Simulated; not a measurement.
# C(111) with CH2F on 25 % of the top atoms and H on the rest: bands and core levels, part 2 of 3

Aim: core-level components, unfolded bands and work function of C(111) with CH2F on 25 % of the top atoms and H on the rest.

DFT, PBE, plane-wave PAW, default files, scalar-relativistic.

So far: The starting structure; Layer-resolved bands, DOS and potential.

### Step 2. Layer-resolved bands, DOS and potential (continued)

Peaks of A(k,E) at the labelled points: for each region the eleven nearest the zero at most, each over 6 % of that point's highest, less those above the energy where the solved bands run out; weight and spread sum the levels within three half widths or 0.3 eV, so near peaks share levels. Peaks of the spectral function, the first 40 of 109 rows:

```
point  weight on  E (eV)  A (1/eV)  weight near the peak  rms spread of levels (eV)
    K      total   -5.68     1.834                 0.664                      0.114
    K      total    -5.2     2.299                 1.849                      0.126
    K      total   -4.92     5.891                 1.956                      0.041
    K      total   -4.62     3.499                 2.311                      0.165
    K      total   -3.92      0.41                 0.102                      0.129
    K      total   -3.42     0.683                 0.259                      0.088
    K      total     4.6     0.568                 0.172                      0.038
    K      total    5.08     0.467                 0.129                      0.045
    K      total    5.56     0.818                 0.243                          0
    K        top   -5.22     0.536                 0.261                      0.126
    K        top   -4.92     0.943                 0.306                      0.048
    K        top    -4.6      0.88                 0.433                      0.174
    K        top   -4.38     0.491                 0.335                      0.132
    K        top    -3.9      0.25                 0.081                      0.133
    K        top   -3.58     0.428                 0.262                      0.126
    K        top   -3.42     0.576                 0.233                      0.088
    K        top    -1.8     0.075                 0.028                       0.06
    K        top     4.6     0.498                 0.154                      0.037
    K        top    5.08      0.38                 0.108                      0.045
    K        top    5.56     0.623                 0.188                          0
    K     middle   -5.68     0.474                 0.167                      0.119
    K     middle   -4.92      3.28                 1.154                      0.042
    K     middle   -4.62     1.168                 1.024                      0.138
    K     bottom   -5.68     0.554                 0.179                      0.103
    K     bottom   -5.22     1.152                 0.392                      0.109
    K     bottom    -4.9     1.665                 0.897                      0.154
    K     bottom    -4.6     1.457                 0.509                       0.11
    Γ      total   -5.18     0.929                 0.362                       0.08
    Γ      total   -3.94     1.985                 0.683                      0.052
    Γ      total   -1.98     6.466                 1.995                      0.004
    Γ      total   -1.08     7.582                 2.909                      0.059
    Γ      total       0     6.438                 1.996                      0.003
    Γ      total    2.92     3.277                  0.99                          0
    Γ      total    3.38     2.538                 0.735                          0
    Γ      total    4.42     3.225                 0.974                          0
    Γ      total    5.08     2.799                 0.821                          0
    Γ      total    5.42     0.842                  0.17                      0.079
    Γ      total    5.74     0.654                 0.305                       0.14
    Γ        top   -5.18     0.367                 0.141                      0.082
    Γ        top   -3.94     0.839                 0.324                      0.065
```

The DOS has structure finer than the step of the table below, so its rows give means over 1 eV, whole bins alone (the curve runs from -27.5 to 7.94 eV). Peaks (eV: height): total -6.1: 15.3, -4.8: 13.9, -4.5: 14.2, 7.5: 16.6; C 2p -6.1: 12.7, -4.8: 12.2, -4.5: 11.0, -2.9: 10.1; C 2s -17.0: 3.27, -16.0: 3.60, -14.7: 4.78, -10.0: 3.31; H 1s -5.2: 1.32, -4.5: 1.73, 4.9: 1.42, 5.8: 1.61; F 2p -8.1: 1.44, -7.3: 1.33, -5.5: 1.03, -3.8: 2.64.

Table of DOS by E, zero at the valence-band maximum; means over each step; values in states/eV/cell:

```
E (eV)   total     C 2p    C 2s     H 1s     F 2p     F 2s
   -26    1.57    0.136   0.103   0.0279   0.0256     1.28
   -25   0.429   0.0370  0.0282  0.00759  0.00698    0.348
   -24       0        0       0        0        0        0
   -23       0        0       0        0        0        0
   -22       0        0       0        0        0        0
   -21  0.0365  0.00375  0.0313  0.00121   2.9e-6   2.4e-5
   -20    1.04    0.201   0.802   0.0268   8.5e-5   6.2e-4
   -19    1.70    0.494    1.14   0.0515   3.3e-4  0.00180
   -18    2.55    0.865    1.59   0.0777   8.9e-4  0.00320
   -17    3.00     1.10    1.79   0.0882  0.00210  0.00480
   -16    4.52     1.68    2.64    0.150  0.00605  0.00931
   -15    4.25     1.59    2.47    0.144   0.0117   0.0102
   -14    3.68     1.38    2.04    0.184   0.0360   0.0237
   -13    4.00     1.55    1.92    0.330    0.116   0.0596
   -12    4.20     2.39    1.47    0.237   0.0453   0.0190
   -11    6.13     3.82    1.80    0.347   0.0933   0.0185
   -10    4.79     2.95    1.46    0.262   0.0787   0.0123
    -9    3.94     2.56   0.824    0.321    0.193  0.00951
    -8    9.57     6.48    1.07    0.865     1.04   0.0414
    -7    8.65     6.32   0.784    0.714    0.775  0.00830
    -6    10.7     8.63   0.678    0.661    0.710  0.00192
    -5    11.0     8.89   0.543    0.960    0.582  0.00218
    -4    12.3     9.33   0.415     1.12     1.34  0.00180
    -3    9.01     8.02   0.185    0.485    0.288   5.9e-4
    -2    5.50     5.02  0.0986    0.310   0.0537   6.8e-4
    -1    2.99     2.68  0.0577    0.196   0.0354   6.6e-4
     0   0.450    0.446  4.0e-4   5.7e-4   1.9e-4   1.5e-5
     1       0        0       0        0        0        0
     2       0        0       0        0        0        0
     3   0.928    0.139  0.0433    0.199  0.00353  0.00330
     4    2.93    0.658   0.206    0.616   0.0597   0.0345
     5    5.30     1.20   0.680    0.813    0.121   0.0335
     6    9.38     2.85    1.50    0.990   0.0879   0.0198
     7    12.5     4.94    1.67    0.853   0.0462  0.00902
```

Simulated valence spectra by photon energy, shown to 13 eV, since a deeper line would dwarf them at some energies; the 100 % can be that line's tail at the edge; this run's widths, added to any smearing of the DOS itself: Gaussian 0.15 eV, Lorentzian 0.2 eV. The intensity by binding energy, zero at the valence-band maximum; values in % of the maximum within 13 eV:

```csv
binding energy (eV),21.2 eV,150 eV,250 eV,1486.7 eV,8047.8 eV
-1.0,0.878,0.517,0.539,0.511,0.346
-0.5,1.37,0.731,0.753,0.671,0.424
0.0,4.99,2.01,2.02,1.46,0.681
0.5,8.36,3.42,3.48,2.80,1.55
1.0,18.9,7.77,7.77,5.73,2.82
1.5,36.9,15.6,15.5,11.4,5.61
2.0,43.5,17.9,17.8,13.2,6.55
2.5,60.5,25.9,26.0,20.3,10.9
3.0,69.0,33.5,33.4,23.8,10.9
3.5,87.0,70.8,70.6,49.4,21.6
4.0,95.3,78.9,79.2,57.9,27.2
4.5,92.1,56.8,58.1,49.1,28.9
5.0,82.2,49.3,51.0,46.4,29.7
5.5,73.5,56.9,58.4,49.0,28.2
6.0,94.0,61.6,64.1,60.6,40.3
6.5,50.8,42.0,43.4,38.7,24.2
7.0,68.0,54.8,57.5,56.7,39.5
7.5,73.4,65.7,68.9,68.8,48.9
8.0,75.0,74.7,79.2,84.0,63.5
8.5,56.9,50.4,53.9,60.8,48.2
9.0,33.0,27.3,32.7,54.1,51.4
9.5,11.5,9.64,11.8,20.3,19.7
10.0,39.1,34.0,43.5,84.3,84.7
10.5,31.2,26.7,34.0,65.1,65.1
11.0,38.9,36.7,47.0,90.6,90.6
11.5,-,28.1,36.9,74.9,75.9
12.0,-,17.7,23.1,46.9,47.9
12.5,-,23.7,31.4,64.7,66.8
```

Maxima picked by a test of local sharpness, so broad peaks and shoulders can be missing; peaks within 0.45 eV of a curve's cut are left out. Valence peaks, by row, the first 40 of 69 rows:

```
photon energy (eV)  binding energy (eV)  height (% of the maximum within 13 eV)  main shell  its share (%)
              21.2                10.04                                   40.47        C 2p          83.93
              21.2                9.038                                   34.02        C 2p          83.29
              21.2                8.138                                   79.15        C 2p          74.28
              21.2                7.288                                   83.24        C 2p          77.25
              21.2                6.038                                   94.69        C 2p          86.12
              21.2                4.738                                   90.15        C 2p          87.04
              21.2                4.438                                   93.28        C 2p          82.64
              21.2                3.838                                     100        C 2p          72.82
              21.2                2.888                                    69.5        C 2p          92.17
              21.2                2.538                                   61.33        C 2p          93.17
              21.2                1.988                                   43.75        C 2p          93.13
              21.2                1.388                                   39.27        C 2p          91.08
              21.2               0.2881                                   8.304        C 2p          97.02
               150                25.59                                   136.5        F 2s          92.85
               150                16.94                                   24.66        C 2s          81.59
               150                15.84                                   31.08        C 2s          80.29
               150                14.64                                   39.57        C 2s          79.42
               150                13.09                                   35.36        C 2s          62.96
               150                11.59                                   29.98        C 2s          59.15
               150                10.89                                   40.67        C 2s          51.32
               150                10.04                                   35.47        C 2s          50.25
               150                9.038                                   27.66        C 2s          39.89
               150                8.088                                    77.7        F 2p          56.36
               150                7.288                                    72.6        F 2p          54.36
               150                6.038                                   61.76        C 2p          45.33
               150                4.438                                   58.15        C 2p          45.13
               150                3.788                                     100        F 2p          70.31
               250                25.59                                   225.9        F 2s          95.14
               250                16.94                                   35.72        C 2s          87.29
               250                15.84                                   44.87        C 2s          86.25
               250                14.64                                   56.76        C 2s          85.46
               250                13.14                                   47.55        C 2s          70.33
               250                11.59                                   39.58        C 2s          69.33
               250                10.89                                   51.99        C 2s          62.04
               250                10.04                                   45.34        C 2s          61.26
               250                9.038                                   33.53        C 2s          51.47
               250                8.088                                   82.68        F 2p          52.54
               250                7.288                                   75.91        F 2p          51.58
               250                5.988                                   64.39        C 2p          41.51
               250                4.438                                   59.35        F 2p          43.81
```

From the valence-band maximum. The planar mean, electrostatic potential by z:

```csv
z (Å),"planar mean, electrostatic potential (eV)"
0.0,4.23
0.5,4.03
1.0,3.84
1.5,3.72
2.0,3.71
2.5,3.72
3.0,3.72
3.5,3.71
4.0,3.71
4.5,3.71
5.0,3.70
5.5,3.65
6.0,3.43
6.5,2.51
7.0,-1.15
7.5,-1.37
8.0,-14.4
8.5,-19.1
9.0,-7.58
9.5,-1.59
10.0,-13.3
10.5,-19.7
11.0,-9.36
11.5,-1.29
12.0,-11.7
12.5,-20.2
13.0,-10.5
13.5,-0.700
14.0,-2.13
14.5,-2.64
15.0,-1.10
15.5,2.15
16.0,4.30
16.5,4.53
17.0,4.57
17.5,4.57
18.0,4.57
18.5,4.57
19.0,4.57
19.5,4.58
20.0,4.57
20.5,4.57
21.0,4.50
21.5,4.30
```

The intensity has structure finer than the step of the table below, so its rows give means over 1 eV, whole bins alone (the curve runs from -27.5 to 1.44 eV). Peaks (eV: height): F K -8.1: 63.4, -5.5: 46.2, -3.8: 99.6; F K, E along x -7.3: 63.7, -3.8: 131; F K, E along y -10.2: 13.5, -8.2: 71.3, -5.6: 41.5, -3.8: 72.7; F K, E along z -7.9: 80.9, -5.5: 66.0, -3.8: 95.1; C K -8.2: 66.0, -7.3: 75.0, -6.1: 99.1, -4.8: 93.8.

Shapes are the site's partial DOS without matrix elements, which overweights lines from ligand s bands. Table of intensity by emission energy less the core level's binding energy, zero at the valence-band maximum; means over each step; 7 of 8 lines; values in % of the unpolarised maximum:

```csv
emission energy less the core level's binding energy (eV),F K,"F K, E along x","F K, E along y","F K, E along z",C K,"C K, E along x","C K, E along y"
-26,1.16,0.624,1.73,1.12,1.10,0.617,1.65
-25,0.632,0.347,0.936,0.611,0.512,0.298,0.755
-24,0.0630,0.0488,0.0786,0.0617,0.0577,0.0539,0.0633
-23,0.0497,0.0436,0.0565,0.0488,0.0627,0.0622,0.0652
-22,0.0509,0.0465,0.0561,0.0501,0.0813,0.0818,0.0832
-21,0.0572,0.0523,0.0621,0.0570,0.204,0.169,0.169
-20,0.0706,0.0612,0.0743,0.0763,2.04,2.03,2.03
-19,0.0980,0.0761,0.100,0.118,4.78,4.82,4.83
-18,0.144,0.102,0.152,0.179,7.83,8.35,8.35
-17,0.247,0.156,0.277,0.308,10.2,11.2,11.2
-16,0.476,0.281,0.589,0.559,14.7,15.8,15.9
-15,0.891,0.541,1.28,0.852,14.5,16.3,16.4
-14,2.45,1.48,3.88,1.98,13.2,14.7,14.5
-13,6.17,3.82,10.4,4.24,14.6,15.2,15.3
-12,3.26,2.22,5.52,2.04,21.5,24.6,25.2
-11,5.59,4.11,10.0,2.62,35.2,31.6,31.5
-10,5.38,4.13,9.15,2.85,27.5,25.1,25.1
-9,14.1,12.3,19.6,10.4,25.4,26.3,25.1
-8,54.6,41.9,55.4,66.6,58.0,54.9,54.9
-7,43.4,49.0,37.1,44.2,57.9,58.0,55.7
-6,39.6,35.3,38.8,44.7,77.8,74.9,75.2
-5,34.4,37.5,27.3,38.4,81.4,77.2,77.4
-4,66.2,89.3,49.0,60.2,84.5,81.8,79.7
-3,21.7,30.8,16.7,17.5,72.7,75.0,73.0
-2,4.56,3.75,3.54,6.39,46.7,46.7,46.5
-1,2.46,1.36,1.84,4.18,24.1,25.4,25.3
0,0.482,0.502,0.396,0.549,4.85,6.87,6.84
```

Sums over each group's atoms; left-over states aren't shared out by site. Site centres, by row:

| group | element | shell | occupied states | centre of occupied part (eV) | centre up to the window's top (eV) |
| --- | --- | --- | --- | --- | --- |
| adsorbate | C | 2s | 1.022 | -14.29 | -8.618 |
| adsorbate | C | 2p | 2.963 | -8.108 | -3.678 |
| adsorbate | F | 2s | 1.854 | -23.85 | -22.33 |
| adsorbate | F | 2p | 5.443 | -6.347 | -5.663 |
| adsorbate | H | 1s | 4.154 | -7.719 | -3.275 |
| layer 1 | C | 2s | 3.865 | -13.18 | -9.707 |
| layer 1 | C | 2p | 12.52 | -6.791 | -4.887 |
| layer 2 | C | 2s | 3.761 | -13.31 | -10.15 |
| layer 2 | C | 2p | 12.11 | -7.101 | -5.202 |
| layer 3 | C | 2s | 3.793 | -13.16 | -10.13 |
| layer 3 | C | 2p | 12.16 | -7.035 | -5.28 |
| middle | C | 2s | 3.79 | -13.18 | -10.17 |
| middle | C | 2p | 12.16 | -7.046 | -5.353 |
| other layers | C | 2s | 7.701 | -13.06 | -9.647 |
| other layers | C | 2p | 24.67 | -6.743 | -4.904 |
| other layers | H | 1s | 3.413 | -7.139 | -2.486 |

The spectra weight each projected shell by its atomic cross section (Dirac–Hartree–Slater) and angular factor, for unpolarised light with the analyser at 45° from the beam. Broadening, on top of any smearing of the DOS itself: a Gaussian of 0.15 eV and a Lorentzian of 0.2 eV plus 0 times the binding energy (full widths), Fermi edge at 300 K. Each atom is damped by exp[−depth/(λ cos θ)], θ = 45° from the normal, λ from the universal curve. Curves are cut 10 eV under the photon energy, above any shell that the free atom's threshold puts out of reach, or at the lower edge of the window: 11.2 eV at 21.2 eV, 27.5 eV at 150 eV, 27.5 eV at 250 eV, 27.5 eV at 1486.7 eV and 27.5 eV at 8047.8 eV. Dipole terms alone, which is rough above 3 keV; no background, satellites or final-state effects.

How the area divides among the shells (%):

```csv
shell,21.2 eV,150 eV,250 eV,1486.7 eV,8047.8 eV
C 2s,1.8,29.9,38.0,58.1,62.7
C 2p,83.0,30.0,23.5,7.4,1.6
F 2s,0.0,10.0,13.9,26.0,33.4
F 2p,9.3,29.3,24.0,8.4,2.2
H 1s,5.9,0.9,0.6,0.2,0.1
```

Cross sections used, in Mb an electron:

| shell | 21.2 eV | 150 eV | 250 eV | 1486.7 eV | 8047.8 eV |
| --- | --- | --- | --- | --- | --- |
| C 2s | 0.58 | 0.084 | 0.028 | 3.1e-4 | 2.0e-6 |
| C 2p | 2.7 | 0.024 | 0.0047 | 9.8e-6 | 1.2e-8 |
| F 2s | - | 0.17 | 0.074 | 0.0014 | 1.2e-5 |
| F 2p | 2.0 | 0.16 | 0.039 | 1.3e-4 | 2.1e-7 |
| H 1s | 1.9 | 0.0055 | 0.0011 | 3.0e-6 | 9.6e-9 |

Regions along c: top from 12.4 to 19.1 Å, middle from 9.2 to 12.4 Å, bottom from 3.0 to 9.2 Å. The top region's edge passes close to a layer, so the weights are only a guide.

States with weight above 0.08 nearest the zero at K of the zone, within the window kept, -6.5 to 7.4 eV (levels that the program groups as degenerate share a row):

| E (eV) | weight, total | weight, top | weight, middle | weight, bottom |
| --- | --- | --- | --- | --- |
| -4.96 | 0.63 | 0.15 | 0.39 | 0.10 |
| -4.91 | 0.75 | 0.05 | 0.41 | 0.30 |
| -4.89 | 0.27 | 0.05 | 0.17 | 0.05 |
| -4.84 | 0.25 | 0.05 | 0.16 | 0.04 |
| -4.60 | 0.87 | 0.22 | 0.24 | 0.40 |
| -4.37 | 0.12 | 0.10 | 0.02 | 0.00 |
| -3.60 | 0.09 | 0.08 | 0.01 | 0.00 |
| -3.41 | 0.17 | 0.15 | 0.01 | 0.00 |
| 4.61 | 0.17 | 0.15 | 0.02 | 0.00 |
| 5.09 | 0.12 | 0.10 | 0.02 | 0.00 |

States with weight above 0.08 nearest the zero at Γ of the zone, within the window kept, -6.5 to 7.4 eV (levels that the program groups as degenerate share a row):

```
E (eV)  weight, total  weight, top  weight, middle  weight, bottom
 -3.82           0.12         0.11            0.01            0.01
 -1.99           1.00         0.13            0.70            0.17
 -1.98           1.00         0.12            0.70            0.17
 -1.19           0.92         0.23            0.42            0.27
 -1.06           1.00         0.27            0.28            0.45
 -1.05           0.99         0.27            0.27            0.45
 -0.01           1.00         0.14            0.50            0.36
  0.00           1.00         0.14            0.50            0.35
  2.91           0.99         0.02            0.05            0.84
  3.38           0.73         0.66            0.02            0.02
```

States with weight above 0.08 nearest the zero at M of the zone, within the window kept, -6.5 to 7.4 eV (levels that the program groups as degenerate share a row):

| E (eV) | weight, total | weight, top | weight, middle | weight, bottom |
| --- | --- | --- | --- | --- |
| -4.20 | 0.69 | 0.19 | 0.18 | 0.33 |
| -3.94 | 0.28 | 0.14 | 0.06 | 0.08 |
| -3.82 | 0.14 | 0.11 | 0.01 | 0.01 |
| -3.23 | 0.20 | 0.04 | 0.10 | 0.07 |
| -3.11 | 0.32 | 0.07 | 0.16 | 0.09 |
| -2.97 | 0.32 | 0.08 | 0.16 | 0.08 |
| -2.94 | 0.21 | 0.03 | 0.11 | 0.07 |
| -2.92 | 0.78 | 0.12 | 0.41 | 0.25 |
| -2.84 | 0.12 | 0.05 | 0.05 | 0.02 |
| 3.38 | 0.13 | 0.12 | 0.01 | 0.00 |

The largest force component on a free atom is 0.015 eV/Å, so the atoms are at rest for these settings too.

Measured cost: 2.5 min on 4 threads of Arm Neoverse V1, shared host (SCF, states at listed k-points and DOS, PBE, H9C25F, 35 atoms, k-mesh 6×6×1, cutoff 420 eV).

(Part 2 of 3 ends here.)

[Logs are printed without paths, hosts, clocks, repeated set-up lines and the standing remarks that a program may print on its own settings, such as how far it seeks lower states.]

[Hosts, paths, dates, database ids (printed as entryN), source tags and the programs' standing remarks are cut or masked in the printed files.]

[Maps of the electrostatic potential energy from the program leave out the sawtooth potential of an applied field or a dipole correction, so their vacuum need not be flat; work functions include it.]
